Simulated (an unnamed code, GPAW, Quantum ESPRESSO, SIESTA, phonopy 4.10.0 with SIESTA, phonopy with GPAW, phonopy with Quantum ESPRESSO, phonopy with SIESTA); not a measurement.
# Ba3PbS (Pm-3m): zone-centre modes from displaced atoms, part 2 of 2

Is this structure of Ba3PbS (Pm-3m) stable at the zone centre, and do the programs agree?

Quantum ESPRESSO 7.5; DFT LDA, scalar-relativistic, plane waves, JTH PAW pseudopotentials (first level; the others are named where they enter).

So far. Step 8 (The two compared: Quantum ESPRESSO LDA JTH PAW 40 (own …): The largest difference on the solved modes is 3.0 cm⁻¹, 1.2 % of the first level's highest frequency, on a mode that goes from 6 to 3 cm⁻¹.

The structure was built from a prototype and need not be the compound's stable phase.

## 11. From forces to phonons, SIESTA LDA TZP (own cell) (continued)

No LO-TO term; unit eigenvectors of the mass-weighted matrix. The modes at Γ (shares of kinetic energy by element, %):

| mode | frequency (cm⁻¹) | symmetry | Pb % | S % | Ba % |
| --- | --- | --- | --- | --- | --- |
| 1 | 0.0 | T1u | 32 | 5 | 63 |
| 2 | 0.0 | T1u | 32 | 5 | 63 |
| 3 | 0.0 | T1u | 32 | 5 | 63 |
| 4 | 52.0 | T2u | 0 | 0 | 100 |
| 5 | 52.0 | T2u | 0 | 0 | 100 |
| 6 | 52.0 | T2u | 0 | 0 | 100 |
| 7 | 56.5 | T1u | 67 | 1 | 32 |
| 8 | 56.5 | T1u | 67 | 1 | 32 |
| 9 | 56.5 | T1u | 67 | 1 | 32 |
| 10 | 99.7 | T1u | 1 | 13 | 86 |
| 11 | 99.7 | T1u | 1 | 13 | 86 |
| 12 | 99.7 | T1u | 1 | 13 | 86 |
| 13 | 272.5 | T1u | 0 | 81 | 19 |
| 14 | 272.5 | T1u | 0 | 81 | 19 |
| 15 | 272.5 | T1u | 0 | 81 | 19 |

Displacements in mode 6 (52.0 cm⁻¹), the largest set to 1:
```
Pb1  0.00  0.00  0.00
S2   0.00  0.00  0.00
Ba3  0.00  0.27  0.00
Ba4  0.00  0.00  1.00
Ba5  0.00 -0.27 -1.00
```

Displacements in mode 11 (99.7 cm⁻¹), the largest set to 1:
```
Pb1  0.00 -0.10  0.03
S2  -0.03  1.00 -0.26
Ba3  0.02 -0.54 -0.26
Ba4  0.02  1.00  0.14
Ba5 -0.03 -0.54  0.14
```

The highest optical mode goes from 252 cm⁻¹ in the first level to 272 cm⁻¹, in a cell 13.5 % larger.

## 12. The two compared: Quantum ESPRESSO LDA JTH PAW 40 (own cell) and SIESTA LDA TZP (own cell)

Worked out from the results:

```
root-mean-square difference : 34.65 cm⁻¹
largest difference          : 45.53 cm⁻¹
```

Optical modes, paired by symmetry label. Frequencies side by side, by row:

| q (reciprocal lattice) | mode | Quantum ESPRESSO LDA JTH PAW 40 (own cell) (cm⁻¹) | SIESTA LDA TZP (own cell) (cm⁻¹) |
| --- | --- | --- | --- |
| 0 0 0 | 4 | 6.45 | 51.98 |
| 0 0 0 | 5 | 6.45 | 51.98 |
| 0 0 0 | 6 | 6.45 | 51.98 |
| 0 0 0 | 7 | 14.12 | 56.48 |
| 0 0 0 | 8 | 14.12 | 56.48 |
| 0 0 0 | 9 | 14.12 | 56.48 |
| 0 0 0 | 10 | 76.69 | 99.7 |
| 0 0 0 | 11 | 76.69 | 99.7 |
| 0 0 0 | 12 | 76.69 | 99.7 |
| 0 0 0 | 13 | 252.3 | 272.5 |
| 0 0 0 | 14 | 252.3 | 272.5 |
| 0 0 0 | 15 | 252.3 | 272.5 |

The largest difference on the solved modes is 45.5 cm⁻¹, 18 % of the first level's highest frequency, on a mode that goes from 6 to 52 cm⁻¹. With one functional a miss of this size is no scatter between programs: it points to the atomic-orbital basis or the pseudopotentials of the second run.

## 13. Forces on displaced atoms, GPAW LDA dzp

Atomic orbitals (dzp) on a grid make a smaller and less complete basis than plane waves.

This step: DFT LDA, scalar-relativistic, numerical atomic orbitals (dzp), GPAW PAW setups (GPAW 26.7.0).

Contents of forces.py:

```python
import os
import numpy as np
from ase.io import read, write
from gpaw import GPAW, FermiDirac
from glob import glob
from ase.parallel import parprint, world

def calculator(label):
    return GPAW(mode='lcao', basis='dzp', h=0.14, xc='LDA', kpts={'size': (6, 6, 6), 'gamma': True},
                occupations=FermiDirac(0.1), convergence={'density': 1e-7}, maxiter=200, txt=label + '.txt')

forces = []
for name in sorted(glob('POSCAR-*')):
    atoms = read(name, format='vasp')
    atoms.calc = calculator(name.replace('POSCAR', 'disp'))
    forces.append(atoms.get_forces())
    parprint(name, 'energy', round(atoms.get_potential_energy(), 6), 'eV  largest force', round(float(abs(forces[-1]).max()), 5), 'eV/A', flush=True)
if world.rank == 0:
    np.save('forces.npy', np.array(forces))
```

Contents of POSCAR:

```
Pb S  Ba
 1.0000000000000000
     5.8870508000000008    0.0000000000000000    0.0000000000000000
     0.0000000000000000    5.8870508000000008    0.0000000000000000
     0.0000000000000000    0.0000000000000000    5.8870508000000008
 Pb  S   Ba 
   1   1   3
Direct
  0.0000000000000000  0.0000000000000000  0.0000000000000000
  0.5000000000000000  0.5000000000000000  0.5000000000000000
  0.5000000000000000  0.5000000000000000  0.0000000000000000
  0.5000000000000000  0.0000000000000000  0.5000000000000000
  0.0000000000000000  0.5000000000000000  0.5000000000000000
```

Contents of displace.py:

```python
import phonopy
from phonopy.interface.calculator import read_crystal_structure, write_supercells_with_displacements

cell, info = read_crystal_structure('POSCAR', interface_mode='vasp')
ph = phonopy.Phonopy(cell, supercell_matrix=[1, 1, 1], primitive_matrix='P')
ph.generate_displacements(distance=0.02)
write_supercells_with_displacements('vasp', ph.supercell, ph.supercells_with_displacements)
ph.save('phonopy_disp.yaml')
print(len(ph.supercells_with_displacements), 'displaced supercells of', len(ph.supercell), 'atoms')
```

Command:

```bash
$ python displace.py
$ mpirun -n 4 gpaw python forces.py
```

The run was cut off at its time limit.

The time allotted to this level ran out, so this level gives no phonons.

## 14. The ladder

Results are set side by side.

Optical modes at the zone centre, no LO-TO term. Levels:

| level | volume (Å³/atom) | highest (cm⁻¹) | median (cm⁻¹) | lowest optical (cm⁻¹) | imaginary modes |
| --- | --- | --- | --- | --- | --- |
| Quantum ESPRESSO LDA JTH PAW 40 (own cell) | 40.81 | 252.3 | 45.4 | 6.5 | 0 |
| GPAW LDA 500 | 40.81 | 251.7 | 45.1 | 3.4 | 0 |
| SIESTA LDA TZP (own cell) | 46.32 | 272.5 | 78.1 | 52 | 0 |

The highest mode spans 251.7 to 272.5 cm⁻¹ over the rows.

## 15. Summary of results

```json
{
  "space group after relaxation": "Pm-3m",
  "highest and lowest optical mode, Quantum ESPRESSO LDA JTH PAW 40 (own cell)": "252 and 6 cm⁻¹",
  "highest and lowest optical mode, GPAW LDA 500": "252 and 3 cm⁻¹",
  "highest and lowest optical mode, SIESTA LDA TZP (own cell)": "272 and 52 cm⁻¹",
  "highest optical zone-centre mode (no LO-TO term) (first level)": "252.3 cm⁻¹"
}
```

With Quantum ESPRESSO LDA the optical modes of Ba3PbS at the zone centre run from 6 to 252 cm⁻¹, so it is stable at Γ. In the first level's cell, GPAW LDA 500 misses Quantum ESPRESSO LDA JTH PAW 40 by 0.68 % of its highest frequency (root mean square). Each in its own relaxed cell, SIESTA LDA TZP misses Quantum ESPRESSO LDA JTH PAW 40 by 14 % of its highest frequency (root mean square). GPAW LDA 500 and SIESTA LDA TZP (own cell) stand 14 % apart by the same measure. No phonons were obtained from GPAW LDA dzp. No row of the table has an imaginary mode at the zone centre; other wavevectors were not solved. These are harmonic frequencies at zero temperature: anharmonic shifts and linewidths and thermal expansion are left out. Spin-orbit coupling is left out, which can matter for the heavy elements here. The functional closes or nearly closes the gap here, so the crystal was run with smearing as for a metal, whatever it is in nature. The unnamed code's run uses PAW files made for PBE under another functional. The structure is a hypothetical one, built on a prototype. The electrons are smeared by 0.1 eV in the forces, which acts like an electron temperature; in a metal or semimetal, modes can move by several per cent with it and with the k mesh.

[Host names and launcher messages were left out of these logs when they were recorded.]

[Logs are printed without paths, hosts, clocks, repeated set-up lines and the standing remarks that a program may print on its own settings, such as how far it seeks lower states.]

[Hosts, paths, dates, database ids (printed as entryN), source tags and the programs' standing remarks are cut or masked in the printed files.]
